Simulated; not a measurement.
## LiNb in the B2 ordering: lattice stability ahead of a resistivity run

The plan: relax LiNb in the B2 ordering, check its phonons, and, if the lattice is stable, compute its Eliashberg function and ρ(T).

Program: an electronic-structure code. Level of theory: DFT PBEsol, scalar-relativistic, plane waves, PAW. Results are calculated unless marked as measured.

The structure was built from a prototype and need not be the compound's stable phase.

## (1) The structure

Symmetry: Pm-3m, No. 221, cubic system. The conventional cell has a = 3.398 Å, b = 3.398 Å, c = 3.398 Å, α = 90.00°, β = 90.00°, γ = 90.00°. Li has 8 Nb at 2.94 Å nearest. Nearest to Nb lie 8 Li at 2.94 Å. Farther neighbours are not listed.

## (2) Rough relaxation

Large forces or a large pressure at the start call for a first relaxation with loose thresholds.

The input, input.yaml:

```yaml
crystal:
  lattice:
    - [3.39766, 0.0, 0.0]
    - [0.0, 3.39766, 0.0]
    - [0.0, 0.0, 3.39766]
  atoms:
    - { symbol: Li, position: [0.0, 0.0, 0.0] }
    - { symbol: Nb, position: [0.5, 0.5, 0.5] }
kpoints:
  mp_grid: { grid: [6, 6, 6] }
hamiltonian:
  xc: pbesol
scf:
  occupations: { method: gaussian, width: 0.1 }
output:
  forces: true
  stress: true
  eigenvalues: true
relax:
  adjacent_minimum: "off"
  f_tol: 0.05
  max_steps: 80
  cell: { stress_tol: 0.5 }
```

The run is started by

```
$ dft run input.yaml --threads 4 --pin off --max-ram 8192MiB --backend cpu --events-out ev --progress --plain --runs-dir out
```

Numbers of over 12 decimals in the logs are rounded to 6 here.

What it wrote:

```text
The last accepted step is kept in <dir> (removed where the run ends without a failure and the disk answers)
Engine: dft, x86_64-unknown-linux-gnu
Pseudopotentials: kind: paw
Pseudopotential: Li, paw, valence charge 3, recommended cutoff 420 eV (normal), Li.paw
Pseudopotential: Nb, paw, valence charge 13, recommended cutoff 420 eV (normal), Nb.paw
Functional definition: PBEsol
  exchange = pbesol_x
  correlation = pbesol_c
Crystal: 2 atoms, lattice volume = 39.223 Å³
Basis set: ecut = 420 eV, 751 PW (Γ), exchange–correlation on 48×48×48 points (8 copies of the dense FFT grid, shifted against one another)
Bands: 12, of which v1, the nominal top of the filled ones, is band 8 counted from 1 (7 counted from 0)
Symmetry: 48 space group operations
Space group: Pm-3m (ITA 221), of the structure as read, at distance tolerance 3.4e-5 Å
k-points: 20 of 216
Non-local potential: Li, projectors of the file, l = 0: 3, l = 1: 2, l = 2: 1
Non-local potential: Nb, projectors of the file, l = 0: 3, l = 1: 2, l = 2: 2, l = 3: 1
PAW form: soft (Blöchl's): semilocal exchange-correlation on the pseudo side does not see the compensation charge
PAW frozen core: Nb, regenerated for the run's functional, and the local potential with it (the file was generated under x = pbe(κ = 0.804, μ = 0.219515), c = pbe(β = 0.066725))
PAW one-centre angular grid: Li, 110 points (default); XC on 64 Gauss nodes
PAW one-centre angular grid: Nb, 590 points (default); XC on 64 Gauss nodes
Initial density: superposition of atomic densities (neutral atoms: chi_scale 0, normalization atom), corrected by the library's trained network
Initial wavefunctions: pseudopotential atomic-orbital guess
Functional: x = pbesol(κ = 0.804, μ = 0.123457), c = pbesol(β = 0.046)
SCF iter   1: F=—  HF=-4696.520877 eV  |F-HF|=—  |Δ(HF+E_count)|=         —  Δρ=3.91e-3  dr2=3.62e-3  ethr=1.77e-3  ⟨swp⟩=5.1  Hψ=1285  notcnv=0
preconditioner: auto → none  [insulator: Δε(μ)=0.262 eV  Ē_g=3.374 eV  σ=0.100 eV  W_gap=0.59  n_scr=6 (ndim 8)  ℏωp=14.5 eV  f_vac=0.000  D(μ)=1.46/eV (n_scr^D=6)  ε∞_Penn≈19.5]
SCF iter   2: F=—  HF=-4696.519901 eV  |F-HF|=—  |Δ(HF+E_count)|=   9.76e-4  Δρ=1.78e-3  dr2=5.30e-4  ethr=2.26e-5  ⟨swp⟩=2.2  Hψ=500  notcnv=0
SCF iter   3: F=—  HF=-4696.519768 eV  |F-HF|=—  |Δ(HF+E_count)|=   1.33e-4  Δρ=2.54e-4  dr2=1.38e-5  ethr=3.31e-6  ⟨swp⟩=2.0  Hψ=259  notcnv=0
SCF iter   4: F=—  HF=-4696.519775 eV  |F-HF|=—  |Δ(HF+E_count)|=   6.63e-6  Δρ=3.54e-5  dr2=1.85e-7  ethr=8.61e-8  ⟨swp⟩=2.7  Hψ=375  notcnv=0
iter 5 did not close the SCF: its close was put off for the readings that it lacked (scf_convergence_deferred on its scf_iter line)
SCF iter   5: F=-4696.519775 eV  HF=-4696.519775 eV  |F-HF|=3.86e-10  |Δ(HF+E_count)|=   8.69e-8  Δρ=3.89e-6  dr2=2.56e-9  ethr=1.15e-9  ⟨swp⟩=2.6  Hψ=322  notcnv=0
SCF iter   6: F=-4696.519775 eV  HF=-4696.519775 eV  |F-HF|=7.28e-12  |Δ(HF+E_count)|=  9.84e-10  Δρ=4.89e-7  dr2=2.32e-11  ethr=1.60e-11  ⟨swp⟩=1.4  Hψ=734  notcnv=0
SCF 1 converged in 6 iterations: F = -4696.519775 eV  dr2 = 2.32e-11
  greatest PAW one-centre occupation: 1.000 electrons in one spin orbital (limit 2), on the Li atom at site 0 (counted from 0), in its partial waves of l = 0
relax step   1: F+E_penalty+E_count = -4696.51977475 eV  Δ(F+E_penalty+E_count) = +0.000e0 eV  max|allowed force component| = 4.240e-30 eV/Å  Δτ_max = 0.0000 Å  P = -15.642 GPa  Ω = 39.223 Å³  (6 SCF iters, dr2 threshold 1.00e-7 eV, accepted)
Crystal: 2 atoms, lattice volume = 33.762 Å³
Basis set: ecut = 420 eV, 691 PW (Γ), exchange–correlation on 48×48×48 points (8 copies of the dense FFT grid, shifted against one another)
Initial density: handed on by an earlier stage of this run
Initial wavefunctions: those handed on with the density
iter 1 solved again at ethr=3.81e-4 eV; its pass at ethr=3.10e-3 eV (dr2=6.10e-2 eV) is discarded
SCF iter   1: F=—  HF=-4696.990810 eV  |F-HF|=—  |Δ(HF+E_count)|=         —  Δρ=1.02e-2  dr2=6.11e-2  ethr=3.81e-4  ⟨swp⟩=1.0  Hψ=1564  notcnv=0
preconditioner: auto → none  [metal: Δε(μ)=0.107 eV  Ē_g=3.992 eV  σ=0.100 eV  W_gap=0.48  n_scr=6 (ndim 8)  ℏωp=15.7 eV  f_vac=0.000  D(μ)=1.15/eV (n_scr^D=6)]
SCF iter   2: F=—  HF=-4696.976644 eV  |F-HF|=—  |Δ(HF+E_count)|=   1.42e-2  Δρ=5.16e-3  dr2=9.24e-3  ethr=3.81e-4  ⟨swp⟩=2.0  Hψ=380  notcnv=0
SCF iter   3: F=—  HF=-4696.974106 eV  |F-HF|=—  |Δ(HF+E_count)|=   2.54e-3  Δρ=1.96e-3  dr2=6.83e-4  ethr=5.77e-5  ⟨swp⟩=2.2  Hψ=333  notcnv=0
SCF iter   4: F=—  HF=-4696.974094 eV  |F-HF|=—  |Δ(HF+E_count)|=   1.24e-5  Δρ=2.07e-4  dr2=6.63e-6  ethr=4.27e-6  ⟨swp⟩=1.9  Hψ=383  notcnv=0
SCF iter   5: F=—  HF=-4696.974104 eV  |F-HF|=—  |Δ(HF+E_count)|=   1.01e-5  Δρ=3.58e-5  dr2=3.24e-7  ethr=4.15e-8  ⟨swp⟩=2.8  Hψ=372  notcnv=0
SCF iter   6: F=-4696.974104 eV  HF=-4696.974104 eV  |F-HF|=1.53e-10  |Δ(HF+E_count)|=   7.32e-8  Δρ=1.37e-6  dr2=1.82e-10  ethr=1.25e-9  ⟨swp⟩=5.0  Hψ=1135  notcnv=0
SCF 2 converged in 6 iterations: F = -4696.974104 eV  dr2 = 1.82e-10
relax step   2: F+E_penalty+E_count = -4696.97410363 eV  Δ(F+E_penalty+E_count) = -4.543e-1 eV  max|allowed force component| = 1.520e-30 eV/Å  Δτ_max = 0.0000 Å  P = -10.068 GPa  Ω = 33.762 Å³  energy of the carried Pulay correction = +3.265e-4 eV  (6 SCF iters, dr2 threshold 2.00e-7 eV, accepted)
Crystal: 2 atoms, lattice volume = 28.832 Å³
Basis set: ecut = 420 eV, 587 PW (Γ), exchange–correlation on 48×48×48 points (8 copies of the dense FFT grid, shifted against one another)
iter 1 solved again at ethr=2.06e-4 eV; its pass at ethr=3.10e-3 eV (dr2=3.30e-2 eV) is discarded
SCF iter   1: F=—  HF=-4697.128606 eV  |F-HF|=—  |Δ(HF+E_count)|=         —  Δρ=9.11e-3  dr2=3.29e-2  ethr=2.06e-4  ⟨swp⟩=1.0  Hψ=1584  notcnv=0
preconditioner: auto → none  [insulator: Δε(μ)=0.256 eV  Ē_g=4.665 eV  σ=0.100 eV  W_gap=0.57  n_scr=6 (ndim 8)  ℏωp=16.9 eV  f_vac=0.000  D(μ)=1.41/eV (n_scr^D=18)  ε∞_Penn≈14.2]
SCF iter   2: F=—  HF=-4697.120841 eV  |F-HF|=—  |Δ(HF+E_count)|=   7.77e-3  Δρ=4.15e-3  dr2=3.52e-3  ethr=2.06e-4  ⟨swp⟩=2.0  Hψ=377  notcnv=0
SCF iter   3: F=—  HF=-4697.120145 eV  |F-HF|=—  |Δ(HF+E_count)|=   6.96e-4  Δρ=1.78e-3  dr2=4.64e-4  ethr=2.20e-5  ⟨swp⟩=2.6  Hψ=370  notcnv=0
SCF iter   4: F=—  HF=-4697.120208 eV  |F-HF|=—  |Δ(HF+E_count)|=   6.24e-5  Δρ=3.56e-4  dr2=1.72e-5  ethr=2.90e-6  ⟨swp⟩=1.0  Hψ=240  notcnv=0
SCF iter   5: F=—  HF=-4697.120215 eV  |F-HF|=—  |Δ(HF+E_count)|=   7.44e-6  Δρ=3.90e-5  dr2=1.46e-7  ethr=1.25e-9  ⟨swp⟩=3.6  Hψ=1045  notcnv=0
SCF iter   6: F=-4697.120215 eV  HF=-4697.120215 eV  |F-HF|=2.65e-10  |Δ(HF+E_count)|=   6.81e-8  Δρ=1.95e-6  dr2=8.58e-10  ethr=9.14e-10  ⟨swp⟩=2.0  Hψ=821  notcnv=0
SCF 3 converged in 6 iterations: F = -4697.120215 eV  dr2 = 8.58e-10
relax step   3: F+E_penalty+E_count = -4697.12021508 eV  Δ(F+E_penalty+E_count) = -1.461e-1 eV  max|allowed force component| = 3.451e-30 eV/Å  Δτ_max = 0.0000 Å  P = +2.258 GPa  Ω = 28.832 Å³  energy of the carried Pulay correction = +6.664e-4 eV  (6 SCF iters, dr2 threshold 2.00e-7 eV, accepted)
[...]
relax step   4: F+E_penalty+E_count = -4697.12447004 eV  Δ(F+E_penalty+E_count) = -4.255e-3 eV  max|allowed force component| = 1.561e-30 eV/Å  Δτ_max = 0.0000 Å  P = -0.455 GPa  Ω = 29.624 Å³  energy of the carried Pulay correction = +6.085e-4 eV  (5 SCF iters, dr2 threshold 2.00e-7 eV, accepted)
Initial wavefunctions: pseudopotential atomic-orbital guess (no wavefunctions were taken with the density)
iter 1 solved again at ethr=3.71e-8 eV; its pass at ethr=3.10e-3 eV (dr2=5.93e-6 eV) is discarded
SCF iter   1: F=—  HF=-4697.124001 eV  |F-HF|=—  |Δ(HF+E_count)|=         —  Δρ=2.02e-4  dr2=1.28e-6  ethr=3.71e-8  ⟨swp⟩=3.0  Hψ=1950  notcnv=0
preconditioner: auto → none  [insulator: Δε(μ)=0.249 eV  Ē_g=4.502 eV  σ=0.100 eV  W_gap=0.69  n_scr=6 (ndim 8)  ℏωp=16.7 eV  f_vac=0.000  D(μ)=1.53/eV (n_scr^D=18)  ε∞_Penn≈14.8]
SCF iter   2: F=—  HF=-4697.124003 eV  |F-HF|=—  |Δ(HF+E_count)|=   2.08e-6  Δρ=9.98e-5  dr2=2.98e-7  ethr=7.97e-9  ⟨swp⟩=1.9  Hψ=350  notcnv=0
SCF iter   3: F=—  HF=-4697.124003 eV  |F-HF|=—  |Δ(HF+E_count)|=   4.66e-7  Δρ=1.14e-5  dr2=5.08e-8  ethr=1.86e-9  ⟨swp⟩=2.0  Hψ=365  notcnv=0
SCF iter   4: F=-4697.124003 eV  HF=-4697.124003 eV  |F-HF|=4.09e-10  |Δ(HF+E_count)|=   1.38e-8  Δρ=3.36e-6  dr2=8.73e-10  ethr=1.25e-11  ⟨swp⟩=2.9  Hψ=926  notcnv=0
SCF 5 converged in 4 iterations: F = -4697.124003 eV  dr2 = 8.73e-10
relax step   5: F+E_penalty+E_count = -4697.12400321 eV  Δ(F+E_penalty+E_count) = +4.668e-4 eV  max|allowed force component| = 1.853e-30 eV/Å  Δτ_max = 0.0000 Å  P = -0.462 GPa  Ω = 29.624 Å³  stress off target by 4.62e-1 GPa  SCF on the basis re-selected at this cell (its energy is not comparable with the rows above)  (4 SCF iters)
basis re-selected at this cell: Δ(F+E_penalty+E_count) = +4.668e-4 eV, ΔP = -0.007 GPa vs the last step (what re-selecting the basis moved, of the pressure what is left beyond the Pulay correction that the steps carried, after the strain that the cell walked since its last selection, with what the two solves' SCF thresholds leave and, on support functions, any second-order correction that the steps lacked; it is no m [...]
SCF converged after 4 iterations
Free energy (F): -4697.124003 eV
Harris-Foulkes:  -4697.124003 eV  (|F-HF|=4.09e-10)
Internal energy: -4697.116354 eV  (E = F + TS)
E sigma→0 (E₀):  -4697.120179 eV
Entropy (-TS):   -0.007649 eV (-3.824 meV/atom)
Fermi energy:    12.037322 eV
--- Per-component energies (eV) ---
  E_band       = -200.944060
  E_kinetic    = 415.769832
  E_local      = -960.036227  (includes V_loc(G=0)·N_el)
  E_nonlocal   = 89.640557
  E_hartree    = 299.453300
  E_xc         = -183.944791
  E_vxc        = -224.765950  (∫ρ·V_xc dr)
  E_paw        = -3037.478747  (= ΣΔE_a)
  E_vpaw       = -120.459397  (= ΣTr[D̂ρ^β])
  E_aug_tail   = 0.000018  (compensation charges beyond the density's cutoff)
  E_ewald      = -1320.709005
  E_core_change = 0.188709  (= ΣΔE_core)
  E_smearing   = -0.007649  (= −TS)
  E_closure    = 0.000000  (closes the sum)
  Σ components = -4697.124003   (vs F -4697.124003, Δ=0.00e0)
--- Forces (eV/Å), atoms counted from 1 ---
  atom   1  Li    -0.00000000    -0.00000000    -0.00000000
  atom   2  Nb    -0.00000000     0.00000000     0.00000000
  max |Σ_I F_I| component: 3.66e-30 eV/Å
--- Stress (GPa, compression-positive) ---
       -0.462343       0.000000       0.000000
        0.000000      -0.462343      -0.000000
        0.000000      -0.000000      -0.462343
  P = ⅓ Tr σ = -0.4623 GPa (-4.623 kbar)
--- Band table (eV; the first three rows and the last of 20) ---
  k-point 0: bands = [... 4 lower, -18.6402, 6.7215, 9.9657, 9.9657, 14.8803, 14.8803, 14.8803, 19.6908]
  k-point 1: bands = [... 4 lower, -18.6296, 7.1392, 10.1225, 10.3266, 14.0839, 14.0839, 14.9369, 18.7478]
  k-point 2: bands = [... 4 lower, -18.6083, 7.9075, 10.4667, 11.2604, 12.9849, 12.9849, 15.0532, 17.5233]
  k-point 19: bands = [... 4 lower, -18.9892, 9.2950, 9.2950, 9.2950, 16.5175, 16.5175, 18.7745, 18.7745]
--- Relaxed structure (4 steps of the walk, 4 accepted, 1 SCFs on fresh bases) ---
  F+E_penalty+E_count = -4697.12400321 eV   max|allowed force component| = 1.853e-30 eV/Å   (the final SCF, on the basis selected at the relaxed cell)
  cell:  # Å, volume = 29.6243 Å³
    - [3.094207, 0, 0]
    - [0, 3.094207, 0.0]
    - [0, 0, 3.094207]
  atoms:
    - { symbol: Li, position: [0, 0, 0] }
    - { symbol: Nb, position: [0.5, 0.5, 0.5] }
```

Wall time 1.2 s (4 threads of Intel Xeon Platinum 8488C (Sapphire Rapids), shared host); peak memory 0.35 GiB.

The steps of the relaxation:

```csv
step,energy less that of the first step (eV),largest force component (eV/Å),pressure (GPa),volume (Å³)
1,0.0000,0.0000,-15.64,39.22
2,-0.4543,0.0000,-10.07,33.76
3,-0.6004,0.0000,2.26,28.83
4,-0.6047,0.0000,-0.46,29.62
5*,-0.6042,0.0000,-0.46,29.62
```

Relaxation steps marked * repeat the geometry before them on a plane-wave basis chosen anew for their cell, so energy and pressure can jump there.

The run keeps the 48 symmetry operations that it works with, so distortions that break them were not tested.

```csv
"conventional cell, symmetrised",before,after,change
a (Å),3.398,3.094,-8.9 %
b (Å),3.398,3.094,-8.9 %
c (Å),3.398,3.094,-8.9 %
volume (Å³/atom),19.61,14.81,-24.5 %
```

The relaxed structure:

```xyz
2
Lattice="3.0942 0.0000 0.0000 0.0000 3.0942 0.0000 0.0000 0.0000 3.0942" Properties=species:S:1:pos:R:3 pbc="T T T"
Li    0.0000    0.0000    0.0000
Nb    1.5471    1.5471    1.5471
```

This step gave:

```
pressure          : -0.4623 GPa
volume per atom   : 14.81 Å³
metallic on mesh  : yes
gap on the k-mesh : 0 eV
```

The largest force is now zero by symmetry and the largest stress component 0.46 GPa.

## (3) Relaxation

Lattice constant and positions set the bands and the force constants, so the cell is relaxed first.

input.yaml, the sections that differ from step 2:

```yaml
crystal:
  lattice:
    - [3.0942070234, 0.0, 0.0]
    - [0.0, 3.0942070234, 0.0]
    - [0.0, 0.0, 3.0942070234]
  atoms:
    - { symbol: Li, position: [0.0, 0.0, 0.0] }
    - { symbol: Nb, position: [0.5, 0.5, 0.5] }
kpoints:
  mp_grid: { grid: [10, 10, 10] }
relax:
  adjacent_minimum: "off"
  f_tol: 0.005
  max_steps: 80
  cell: { stress_tol: 0.05 }
# hamiltonian, scf, output: as in step 2
```

What it wrote:

```text
[the first part of the log is left out]
  E_xc         = -183.939769
  E_vxc        = -224.758037  (∫ρ·V_xc dr)
  E_paw        = -3037.475085  (= ΣΔE_a)
  E_vpaw       = -120.444549  (= ΣTr[D̂ρ^β])
  E_aug_tail   = 0.000018  (compensation charges beyond the density's cutoff)
  E_ewald      = -1320.709005
  E_core_change = 0.188709  (= ΣΔE_core)
  E_smearing   = -0.010654  (= −TS)
  E_closure    = -0.000000  (closes the sum)
  Σ components = -4697.063354   (vs F -4697.063354, Δ=0.00e0)
[...]
--- Stress (GPa, compression-positive) ---
        0.026655       0.000000       0.000000
        0.000000       0.026655       0.000000
       -0.000000       0.000000       0.026655
  P = ⅓ Tr σ = 0.0267 GPa (0.267 kbar)
--- Band table (eV; the first three rows and the last of 56) ---
[...]
--- Relaxed structure (1 steps of the walk, 1 accepted, 1 SCFs on fresh bases) ---
[...]
cell:  # Å, volume = 29.6243 Å³
    - [3.0942070234, 0.0, 0.0]
    - [0.0, 3.0942070234, 0.0]
    - [0.0, 0.0, 3.0942070234]
  atoms:
    - { symbol: Li, position: [0.0, 0.0, 0.0] }
    - { symbol: Nb, position: [0.500000, 0.500000, 0.500000] }
```

It took 0.83 s on 4 threads; peak memory 0.38 GiB.

Little changed from the start: no atom moved by 0.005 Å and no cell edge by 0.1 %.

This step gave:

| Item | Value |
| --- | --- |
| pressure | 0.02666 GPa |

The largest force is now zero by symmetry and the largest stress component 0.027 GPa, small enough for phonons.

[end of part 1 of 2]

[Logs are printed without paths, hosts, clocks, repeated set-up lines and the standing remarks that a program may print on its own settings, such as how far it seeks lower states.]

[Hosts, paths, dates, database ids (printed as entryN), source tags and the programs' standing remarks are cut or masked in the printed files.]
